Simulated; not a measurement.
# Ga2SSe monolayer in a perpendicular field

Wanted: the out-of-plane response of the Ga2SSe monolayer. A positive field points along +c.

Main program and level: unnamed code; plane-wave DFT, PBE-D3(BJ), built-in PAW (set soft_1); PAW set soft_1.

**1. The structure**

The cell holds 4 atoms: 1 Se, 2 Ga and 1 S. Its edges and angles: a = 3.705 Å, b = 3.705 Å, c = 39.980 Å, α = 90.0°, β = 90.0°, γ = 120.0°. Vacuum lies along c.

Coordinates:

```cif
data_structure
_symmetry_space_group_name_H-M 'P 1'
_symmetry_Int_Tables_number 1
_cell_length_a 3.7050
_cell_length_b 3.7050
_cell_length_c 39.9797
_cell_angle_alpha 90.000
_cell_angle_beta 90.000
_cell_angle_gamma 120.000
_cell_volume 475.28
loop_
_atom_site_label
_atom_site_type_symbol
_atom_site_fract_x
_atom_site_fract_y
_atom_site_fract_z
_atom_site_occupancy
Se1 Se 0.33333 0.66667 0.44398 1
Ga2 Ga 0.00000 0.00000 0.47385 1
Ga3 Ga 0.00000 0.00000 0.53488 1
S4 S 0.33333 0.66667 0.55602 1
```

**2. Relaxation**

The starting cell is a guess, so the in-plane lattice and the atoms are relaxed first, with the slab cut off from its images along the normal.

Contents of input.yaml:

```yaml
crystal:
  lattice:
    - [3.705, 0.0, 0.0]
    - [-1.8525, 3.208624121, 0.0]
    - [0.0, 0.0, 39.9796752993]
  atoms:
    - { symbol: Se, position: [0.3333333333, 0.6666666667, 0.4439755918] }
    - { symbol: Ga, position: [0.0, 0.0, 0.4738532182] }
    - { symbol: Ga, position: [0.0, 0.0, 0.5348842291] }
    - { symbol: S, position: [0.3333333333, 0.6666666667, 0.5560244082] }
  periodic: [true, true, false]
kpoints:
  mp_grid: { grid: [12, 12, 1] }
hamiltonian:
  xc: pbe
  dispersion: d3bj
  pseudopotentials: { kind: paw, paw: { folder: soft_1 } }
scf:
  occupations: { method: fermi_dirac, width: 0.05 }
  convergence: { dr2_threshold: 1.0e-09 }
relax:
  f_tol: 0.004
  max_steps: 90
  cell: {}
output:
  write_potential: true
  write_density: true
  volumetric_format: npy
```

Launch:

```console
$ dft run input.yaml --threads 2 --pin off --max-ram 3072MiB --backend cpu --events-out ev --progress --plain --runs-dir out
```

Numbers of over 12 decimals in the logs are rounded to 6 here.

The program printed:

```text
Warning: relax.cell: scf.convergence.dr2_threshold = 1e-9 eV is looser than the 1.90784173627e-10 eV advised for a relaxation that steers and ends on the stress (1e-10 eV for each atom of the cell: 4, times the square of relax.cell.stress_2d_tol = 0.05 N/m over 14.5 Å (the atoms' height at the walk's start and 5 Å past either face), 3.453e-2 GPa, over a crystal's default 0.05). What an SCF threshold leaves in a stress goes as its square root, and in the free energy as the threshold itself, and one threshold admits the most on a small cell: [figures from the program's tests cut] Set scf.convergence.dr2_threshold to 1.90784173627e-10 eV or tighter. [rest of the remark cut]
Engine: dft, x86_64-unknown-linux-gnu
Pseudopotentials: kind: paw
Pseudopotential: Se, paw, valence charge 16, recommended cutoff 420 eV (normal), soft_1/Se.paw
Pseudopotential: Ga, paw, valence charge 13, recommended cutoff 420 eV (normal), soft_1/Ga.paw
Pseudopotential: S, paw, valence charge 6, recommended cutoff 420 eV (normal), soft_1/S.paw
Functional definition: PBE
  parameter kappa = 0.804
  parameter beta = 0.066725
  exchange = pbe_x(kappa = kappa, mu = beta*pi^2/3)
  correlation = pbe_c(beta = beta)
Crystal: 4 atoms, lattice volume = 475.276 Å³
Basis set: ecut = 420 eV, 9313 PW (Γ), exchange–correlation on 50×50×540 points (8 copies of the dense FFT grid, shifted against one another)
Bands: 29, of which v1, the nominal top of the filled ones, is band 24 counted from 1 (23 counted from 0)
Symmetry: 6 space group operations
Space group: P3m1 (ITA 156), of the structure as read, at distance tolerance 7.8e-5 Å
k-points: 19 of 144 (time reversal used)
Non-local potential: Se, projectors of the file, l = 0: 2, l = 1: 2, l = 2: 3, l = 3: 1
Non-local potential: Ga, projectors of the file, l = 0: 2, l = 1: 2, l = 2: 3, l = 3: 1
Non-local potential: S, projectors of the file, l = 0: 2, l = 1: 2, l = 2: 1
PAW form: soft (Blöchl's): semilocal exchange-correlation on the pseudo side does not see the compensation charge
PAW one-centre angular grid: Se, 590 points (default); XC on 64 Gauss nodes
PAW one-centre angular grid: Ga, 590 points (default); XC on 64 Gauss nodes
PAW one-centre angular grid: S, 110 points (default); XC on 64 Gauss nodes
Initial density: superposition of atomic densities (neutral atoms: chi_scale 0, normalization atom)
Initial wavefunctions: pseudopotential atomic-orbital guess
Functional: x = pbe(κ = 0.804, μ = 0.219515), c = pbe(β = 0.066725)
SCF iter   1: F=—  HF=-13940.741002 eV  |F-HF|=—  |Δ(HF+E_count)|=         —  Δρ=1.77e-2  dr2=1.59e0  ethr=3.10e-3  ⟨swp⟩=14.2  Hψ=3804  notcnv=0
preconditioner: auto → Resta (q_TF=auto, 1.862 Å⁻¹)  ε∞=1.6  [insulator: Δε(μ)=1.939 eV  Ē_g=14.077 eV  σ=0.050 eV  W_gap=1.00  n_scr=22 (ndim 8)  ℏωp=10.5 eV  f_vac=0.787  D(μ)=0.00/eV (n_scr^D=0)  ε∞_Penn≈1.6  vacuum switching on, ρ_ref=1.4e-2 e/Å³]
SCF iter   2: F=—  HF=-13940.390910 eV  |F-HF|=—  |Δ(HF+E_count)|=   3.50e-1  Δρ=9.08e-3  dr2=3.52e-1  ethr=3.10e-3  ⟨swp⟩=4.2  Hψ=1229  notcnv=0  defer=15
SCF iter   3: F=—  HF=-13940.419056 eV  |F-HF|=—  |Δ(HF+E_count)|=   2.81e-2  Δρ=4.57e-3  dr2=4.55e-1  ethr=7.34e-4  ⟨swp⟩=5.3  Hψ=1395  notcnv=0  defer=15
SCF iter   4: F=—  HF=-13940.384435 eV  |F-HF|=—  |Δ(HF+E_count)|=   3.46e-2  Δρ=2.24e-3  dr2=1.50e-1  ethr=7.34e-4  ⟨swp⟩=4.7  Hψ=999  notcnv=0  defer=14
SCF iter   5: F=—  HF=-13940.366985 eV  |F-HF|=—  |Δ(HF+E_count)|=   1.75e-2  Δρ=9.52e-4  dr2=3.97e-3  ethr=3.13e-4  ⟨swp⟩=3.8  Hψ=995  notcnv=0  defer=14
SCF iter   6: F=—  HF=-13940.367335 eV  |F-HF|=—  |Δ(HF+E_count)|=   3.50e-4  Δρ=3.45e-4  dr2=3.78e-4  ethr=8.28e-6  ⟨swp⟩=2.9  Hψ=1013  notcnv=0  defer=13
SCF iter   7: F=—  HF=-13940.367354 eV  |F-HF|=—  |Δ(HF+E_count)|=   1.93e-5  Δρ=1.04e-4  dr2=3.15e-5  ethr=7.88e-7  ⟨swp⟩=3.1  Hψ=1104  notcnv=0  defer=13
SCF iter   8: F=—  HF=-13940.367415 eV  |F-HF|=—  |Δ(HF+E_count)|=   6.06e-5  Δρ=2.74e-5  dr2=7.11e-6  ethr=6.56e-8  ⟨swp⟩=2.9  Hψ=984  notcnv=0  defer=13
SCF iter   9: F=—  HF=-13940.367417 eV  |F-HF|=—  |Δ(HF+E_count)|=   2.52e-6  Δρ=1.20e-5  dr2=5.44e-7  ethr=1.48e-8  ⟨swp⟩=3.5  Hψ=1019  notcnv=0  defer=13
SCF iter  10: F=—  HF=-13940.367427 eV  |F-HF|=—  |Δ(HF+E_count)|=   9.83e-6  Δρ=3.70e-6  dr2=9.58e-8  ethr=1.13e-9  ⟨swp⟩=3.3  Hψ=1162  notcnv=0  defer=12
SCF iter  11: F=—  HF=-13940.367427 eV  |F-HF|=—  |Δ(HF+E_count)|=   7.39e-8  Δρ=2.10e-6  dr2=2.11e-8  ethr=2.00e-10  ⟨swp⟩=2.5  Hψ=981  notcnv=0  defer=12
SCF iter  12: F=—  HF=-13940.367427 eV  |F-HF|=—  |Δ(HF+E_count)|=   1.38e-8  Δρ=4.15e-7  dr2=3.31e-9  ethr=4.39e-11  ⟨swp⟩=2.8  Hψ=968  notcnv=0  defer=12
SCF iter  13: F=—  HF=-13940.367427 eV  |F-HF|=—  |Δ(HF+E_count)|=  4.66e-10  Δρ=3.05e-7  dr2=4.89e-9  ethr=2.08e-12  ⟨swp⟩=12.2  Hψ=4315  notcnv=0
SCF iter  14: F=-13940.367427 eV  HF=-13940.367427 eV  |F-HF|=4.60e-10  |Δ(HF+E_count)|=  3.87e-10  Δρ=1.30e-7  dr2=3.62e-10  ethr=2.08e-12  ⟨swp⟩=8.4  Hψ=3526  notcnv=0
SCF 1 converged in 14 iterations: F = -13940.367427 eV  dr2 = 3.62e-10
  greatest PAW one-centre occupation: 1.000 electrons in one spin orbital (limit 2), on the Se atom at site 0 (counted from 0), in its partial waves of l = 2
relax step   1: F+E_penalty+E_count = -13940.36742696 eV  Δ(F+E_penalty+E_count) = +0.000e0 eV  max|allowed force component| = 1.386e0 eV/Å  Δτ_max = 0.0000 Å  P = +1.763 N/m  Ω = 475.276 Å³  fix = [c, alpha, beta]  reactions: c +0.000 N/m  (14 SCF iters, accepted)
Crystal: 4 atoms, lattice volume = 466.967 Å³
Basis set: ecut = 420 eV, 9109 PW (Γ), exchange–correlation on 50×50×540 points (8 copies of the dense FFT grid, shifted against one another)
Initial density: handed on by an earlier stage of this run
Initial wavefunctions: those handed on with the density
iter 1 solved again at ethr=2.17e-4 eV; its pass at ethr=3.10e-3 eV (dr2=1.04e-1 eV) is discarded
SCF iter   1: F=—  HF=-13940.526251 eV  |F-HF|=—  |Δ(HF+E_count)|=         —  Δρ=3.16e-3  dr2=9.99e-2  ethr=2.17e-4  ⟨swp⟩=2.4  Hψ=3828  notcnv=0
preconditioner: auto → Resta (q_TF=auto, 1.867 Å⁻¹)  ε∞=1.6  [insulator: Δε(μ)=2.061 eV  Ē_g=14.258 eV  σ=0.050 eV  W_gap=1.00  n_scr=22 (ndim 8)  ℏωp=10.6 eV  f_vac=0.786  D(μ)=0.00/eV (n_scr^D=0)  ε∞_Penn≈1.6  vacuum switching on, ρ_ref=1.5e-2 e/Å³]
SCF iter   2: F=—  HF=-13940.527131 eV  |F-HF|=—  |Δ(HF+E_count)|=   8.80e-4  Δρ=2.36e-3  dr2=1.54e-1  ethr=2.08e-4  ⟨swp⟩=5.9  Hψ=1110  notcnv=0  defer=2
SCF iter   3: F=—  HF=-13940.510906 eV  |F-HF|=—  |Δ(HF+E_count)|=   1.62e-2  Δρ=1.34e-3  dr2=1.93e-2  ethr=2.08e-4  ⟨swp⟩=5.2  Hψ=1021  notcnv=0  defer=15
[...]
preconditioner: auto → Resta (q_TF=auto, 1.866 Å⁻¹)  ε∞=1.6  [insulator: Δε(μ)=2.257 eV  Ē_g=14.253 eV  σ=0.050 eV  W_gap=1.00  n_scr=22 (ndim 8)  ℏωp=10.6 eV  f_vac=0.788  D(μ)=0.00/eV (n_scr^D=0)  ε∞_Penn≈1.6  vacuum switching on, ρ_ref=1.5e-2 e/Å³]
SCF iter   2: F=—  HF=-13940.512147 eV  |F-HF|=—  |Δ(HF+E_count)|=   9.89e-4  Δρ=5.89e-4  dr2=1.43e-2  ethr=9.62e-6  ⟨swp⟩=3.7  Hψ=856  notcnv=0  recentre
SCF iter   3: F=—  HF=-13940.510610 eV  |F-HF|=—  |Δ(HF+E_count)|=   1.54e-3  Δρ=3.22e-4  dr2=6.29e-4  ethr=9.62e-6  ⟨swp⟩=3.6  Hψ=926  notcnv=0
SCF iter   4: F=—  HF=-13940.510515 eV  |F-HF|=—  |Δ(HF+E_count)|=   9.53e-5  Δρ=4.75e-5  dr2=1.48e-5  ethr=1.31e-6  ⟨swp⟩=2.1  Hψ=928  notcnv=0  defer=1
SCF iter   5: F=—  HF=-13940.510538 eV  |F-HF|=—  |Δ(HF+E_count)|=   2.27e-5  Δρ=2.06e-5  dr2=1.93e-6  ethr=3.08e-8  ⟨swp⟩=3.4  Hψ=1211  notcnv=0  defer=1
SCF iter   6: F=—  HF=-13940.510549 eV  |F-HF|=—  |Δ(HF+E_count)|=   1.08e-5  Δρ=8.71e-6  dr2=2.56e-7  ethr=4.03e-9  ⟨swp⟩=2.2  Hψ=1007  notcnv=0  defer=1
SCF iter   7: F=—  HF=-13940.510549 eV  |F-HF|=—  |Δ(HF+E_count)|=   8.20e-8  Δρ=1.85e-6  dr2=1.76e-8  ethr=5.34e-10  ⟨swp⟩=3.4  Hψ=951  notcnv=0  defer=1
SCF iter   8: F=—  HF=-13940.510549 eV  |F-HF|=—  |Δ(HF+E_count)|=   9.53e-9  Δρ=7.12e-7  dr2=1.47e-9  ethr=3.67e-11  ⟨swp⟩=3.1  Hψ=1103  notcnv=0  defer=1
SCF iter   9: F=-13940.510549 eV  HF=-13940.510549 eV  |F-HF|=3.69e-10  |Δ(HF+E_count)|=   1.05e-9  Δρ=2.92e-7  dr2=2.42e-10  ethr=2.08e-12  ⟨swp⟩=10.5  Hψ=4137  notcnv=0
SCF 3 converged in 9 iterations: F = -13940.510549 eV  dr2 = 2.42e-10
relax step   3: F+E_penalty+E_count = -13940.51054860 eV  Δ(F+E_penalty+E_count) = -2.472e-3 eV  max|allowed force component| = 3.881e-2 eV/Å  Δτ_max = 0.0122 Å  P = +0.130 N/m  Ω = 468.383 Å³  energy of the carried Pulay correction = +2.439e-4 eV  fix = [c, alpha, beta]  reactions: c +0.000 N/m  (9 SCF iters, accepted)
[...]
relax step   4: F+E_penalty+E_count = -13940.51065781 eV  Δ(F+E_penalty+E_count) = -1.092e-4 eV  max|allowed force component| = 1.007e-2 eV/Å  Δτ_max = 0.0017 Å  P = +0.057 N/m  Ω = 468.930 Å³  energy of the carried Pulay correction = +2.245e-4 eV  fix = [c, alpha, beta]  reactions: c +0.000 N/m  (7 SCF iters, accepted)
[...]
relax step   5: F+E_penalty+E_count = -13940.51065875 eV  Δ(F+E_penalty+E_count) = -9.393e-7 eV  max|allowed force component| = 6.943e-3 eV/Å  Δτ_max = 0.0006 Å  P = -0.001 N/m  Ω = 469.392 Å³  energy of the carried Pulay correction = +2.080e-4 eV  fix = [c, alpha, beta]  reactions: c -0.000 N/m  (7 SCF iters, accepted)
[...]
relax step   6: F+E_penalty+E_count = -13940.51066323 eV  Δ(F+E_penalty+E_count) = -4.480e-6 eV  max|allowed force component| = 6.103e-4 eV/Å  Δτ_max = 0.0004 Å  P = -0.001 N/m  Ω = 469.327 Å³  energy of the carried Pulay correction = +2.103e-4 eV  fix = [c, alpha, beta]  reactions: c -0.000 N/m  (5 SCF iters, accepted)
Initial wavefunctions: pseudopotential atomic-orbital guess (no wavefunctions were taken with the density)
iter 1 solved again at ethr=1.74e-6 eV; its pass at ethr=3.10e-3 eV (dr2=8.35e-4 eV) is discarded
SCF iter   1: F=—  HF=-13940.510411 eV  |F-HF|=—  |Δ(HF+E_count)|=         —  Δρ=8.62e-6  dr2=2.03e-7  ethr=1.74e-6  ⟨swp⟩=4.4  Hψ=5462  notcnv=0
eigensolver tolerance schedule: the retry pair's looser diagonalisation over-reported the residual by 4120.59 of it (diagonalisation noise at an unbounded share of the residual, at the tolerance the schedule requests for it); recorded, not acted on — ethr = c·dr2/N_el stays at c = 1.0e-1
SCF iter   2: F=—  HF=-13940.510453 eV  |F-HF|=—  |Δ(HF+E_count)|=   4.24e-5  Δρ=7.32e-6  dr2=2.32e-7  ethr=4.22e-10  ⟨swp⟩=5.1  Hψ=2061  notcnv=0
SCF iter   3: F=—  HF=-13940.510453 eV  |F-HF|=—  |Δ(HF+E_count)|=   2.75e-8  Δρ=2.85e-6  dr2=8.40e-8  ethr=4.22e-10  ⟨swp⟩=2.8  Hψ=950  notcnv=0
SCF iter   4: F=—  HF=-13940.510453 eV  |F-HF|=—  |Δ(HF+E_count)|=   8.90e-9  Δρ=1.81e-6  dr2=1.47e-7  ethr=1.75e-10  ⟨swp⟩=3.1  Hψ=796  notcnv=0
SCF iter   5: F=—  HF=-13940.510453 eV  |F-HF|=—  |Δ(HF+E_count)|=   1.64e-8  Δρ=5.75e-7  dr2=1.38e-8  ethr=1.75e-10  ⟨swp⟩=2.4  Hψ=662  notcnv=0
SCF iter   6: F=-13940.510453 eV  HF=-13940.510453 eV  |F-HF|=5.24e-10  |Δ(HF+E_count)|=   1.75e-9  Δρ=2.74e-7  dr2=7.28e-10  ethr=2.08e-12  ⟨swp⟩=13.3  Hψ=5112  notcnv=0
SCF 7 converged in 6 iterations: F = -13940.510453 eV  dr2 = 7.28e-10
relax step   7: F+E_penalty+E_count = -13940.51045344 eV  Δ(F+E_penalty+E_count) = +2.098e-4 eV  max|allowed force component| = 5.921e-4 eV/Å  Δτ_max = 0.0000 Å  P = -0.000 N/m  Ω = 469.327 Å³  fix = [c, alpha, beta]  reactions: c -0.000 N/m  stress off target by 2.69e-4 N/m on what of the cell is left free  SCF on the basis re-selected at this cell (its energy is not comparable with the rows above)  (6 SCF iters)
basis re-selected at this cell: Δ(F+E_penalty+E_count) = +2.098e-4 eV, ΔP = +0.000 N/m vs the last step (what re-selecting the basis moved, of the pressure what is left beyond the Pulay correction that the steps carried, after the strain that the cell walked since its last selection, with what the two solves' SCF thresholds leave and, on support functions, any second-order correction that the steps lacked; it is no m [...]
SCF converged after 6 iterations
Free energy (F): -13940.510453 eV
Harris-Foulkes:  -13940.510453 eV  (|F-HF|=5.24e-10)
Internal energy: -13940.510453 eV  (E = F + TS)
E sigma→0 (E₀):  -13940.510453 eV
Fermi energy:    -4.852494 eV
--- Per-component energies (eV) ---
  E_band       = -1128.098821
  E_kinetic    = 438.688762
  E_local      = -146018.256378  (includes V_loc(G=0)·N_el)
  E_nonlocal   = -506.452875
  E_hartree    = 73126.118522
  E_xc         = -300.047381
  E_vxc        = -284.096556  (∫ρ·V_xc dr)
  E_paw        = -6720.731347  (= ΣΔE_a)
  E_vpaw       = -1010.221351  (= ΣTr[D̂ρ^β])
  E_aug_tail   = -0.000794  (compensation charges beyond the density's cutoff)
  E_ewald      = 66041.032488
  E_disp       = -0.861450  (pairwise vdW)
  E_smearing   = -0.000000  (= −TS)
  E_closure    = 0.000000  (closes the sum)
  Σ components = -13940.510453   (vs F -13940.510453, Δ=0.00e0)
--- Forces (eV/Å), atoms counted from 1 ---
  atom   1  Se     0.00000000     0.00000000     0.00037475
  atom   2  Ga     0.00000000     0.00000000    -0.00032615
  atom   3  Ga     0.00000000     0.00000000     0.00054719
  atom   4  S      0.00000000     0.00000000    -0.00059083
  max |Σ_I F_I| component: 4.97e-6 eV/Å
--- 2D stress c σ (N/m, compression-positive) ---
       -0.000269       0.000000      -0.000000
       -0.000000      -0.000269       0.000000
       -0.000000       0.000000      -0.000000
  P = ½ c Tr σ = -0.0003 N/m
--- Band table (eV; the first three rows and the last of 19) ---
  k-point 0: bands = [... 20 lower, -7.1197, -6.1542, -6.1388, -6.1388, -3.7960, -2.6175, -0.9564, -0.9564, ... 1 higher]
  k-point 1: bands = [... 20 lower, -7.2176, -6.7424, -6.2605, -6.0729, -3.3791, -2.1889, -1.2835 (-1.2835°), -0.8234, ... 1 higher]
  k-point 2: bands = [... 20 lower, -7.7322, -7.4648, -6.5600, -6.0507, -2.8261, -2.3255, -0.9868 (-0.9868°), -0.5435, ... 1 higher]
  k-point 18: bands = [... 20 lower, -9.5117, -8.1725, -7.4791, -7.4754, -3.3653, -2.4254, -1.1841, -0.3561, ... 1 higher]
  ° read free of the cell's end (the report's vacuum.weakly_bound_levels)
--- Relaxed structure (6 steps of the walk, 6 accepted, 1 SCFs on fresh bases) ---
  F+E_penalty+E_count = -13940.51045344 eV   max|allowed force component| = 5.921e-4 eV/Å   (the final SCF, on the basis selected at the relaxed cell)
  cell:  # Å, volume = 469.3272 Å³
    - [3.681738, 0.0, 0]
    - [-1.840869, 3.188479, 0]
    - [0, 0, 39.9796752993]
  atoms:
    - { symbol: Se, position: [0.333333, 0.666667, 0.442081] }
    - { symbol: Ga, position: [-1.6718183185913569e-18, -3.700743415524894e-17, 0.472645] }
    - { symbol: Ga, position: [-1.404498992553302e-18, -3.700743415524894e-17, 0.533869] }
    - { symbol: S, position: [0.333333, 0.666667, 0.560143] }
```

Wall time 75 s (2 threads of Intel Xeon Platinum 8375C at 2.90GHz (Ice Lake), shared host); peak memory 0.96 GiB; 2.4 min of CPU time.

Relaxation path:

```csv
step,energy less that of the first step (eV),largest force component (eV/Å),volume (Å³)
1,0.0000,1.3865,475.28
2,-0.1406,0.2048,466.97
3,-0.1431,0.0388,468.38
4,-0.1432,0.0101,468.93
5,-0.1432,0.0069,469.39
6,-0.1432,0.0006,469.33
7*,-0.1430,0.0006,469.33
```

Relaxation steps marked * repeat the geometry before them on a plane-wave basis chosen anew for their cell, so energy and pressure can jump there.

The run keeps the 6 symmetry operations that it works with, so distortions that break them were not tested.

```
cell as run  before  after  change
      a (Å)   3.705  3.682  -0.6 %
      b (Å)   3.705  3.682  -0.6 %
```

The atoms that moved most (Å, along periodic axes as changes of fractional coordinates times the final cell, across vacuum about the mean position):

```csv
atom,dx,dy,dz,length
S4,0.000,0.000,0.165,0.165
Se1,0.000,0.000,-0.076,0.076
Ga2,0.000,0.000,-0.048,0.048
Ga3,0.000,0.000,-0.041,0.041
```

Final coordinates:

```xyz
4
Lattice="3.6817 0.0000 0.0000 -1.8409 3.1885 0.0000 0.0000 0.0000 39.9797" Properties=species:S:1:pos:R:3
Se    0.0000    2.1257   17.6742
Ga    0.0000    0.0000   18.8962
Ga    0.0000    0.0000   21.3439
S     0.0000    2.1257   22.3943
```

Numbers from this step:

```yaml
gap_on_the_k_mesh: 2.246 eV
```

The lattice constant a goes from 3.705 to 3.682 Å.

[end of part 1 of 2]

[Logs are printed without paths, hosts, clocks, repeated set-up lines and the standing remarks that a program may print on its own settings, such as how far it seeks lower states.]

[Hosts, paths, dates, database ids (printed as entryN), source tags and the programs' standing remarks are cut or masked in the printed files.]

[Maps of the electrostatic potential energy from the program leave out the sawtooth potential of an applied field or a dipole correction, so their vacuum need not be flat; planar profiles and work functions include it.]
